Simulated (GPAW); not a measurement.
Records of electronic-structure calculations.

```json
{"subject": "Screening of a field by Mg/Mo(100)", "lattice_ang": [[3.15, 0.0, 0.0], [0.0, 3.15, 0.0], [0.0, 0.0, 24.4525]], "atoms": [["Mo", 0.0, 0.0, 0.3272], ["Mo", 0.5, 0.5, 0.3916], ["Mo", 0.0, 0.0, 0.456], ["Mo", 0.5, 0.5, 0.5214], ["Mo", 1.0, 1.0, 0.5823], ["Mg", 0.5, 0.5, 0.6565]], "method": "GPAW, PAW setups; slab in vacuum (and 2 further levels or steps)", "program": "GPAW 26.7.0", "settings_of_one_run": "mode pw, cutoff 400 eV, PBE, k mesh (10, 10), fermi-dirac smearing, smearing width 0.1 eV, nbands 200, dipole on, probe 5.8 Å", "cost": "10 runs, 1.5 h in all on 1 thread of Arm Neoverse V2, shared host (the runs of this entry)", "notes": "The in-plane lattice was kept as typed, which isn’t the functional’s own and leaves some strain; spin-orbit coupling and temperature are left out.", "results": {"work_function_upper_and_lower_face": "3.074 and 3.995 eV", "dipole_along_the_normal": "0.0506 e Å", "induced_dipole_per_field": "0.663 e Å per V/Å", "out_of_plane_polarisability_per_area_alpha_eps_0_a": "12.1 Å"}}
```

[Logs are printed without paths, hosts, clocks, repeated set-up lines and the standing remarks that a program may print on its own settings, such as how far it seeks lower states.]

[Hosts, paths, dates, database ids (printed as entryN), source tags and the programs' standing remarks are cut or masked in the printed files.]
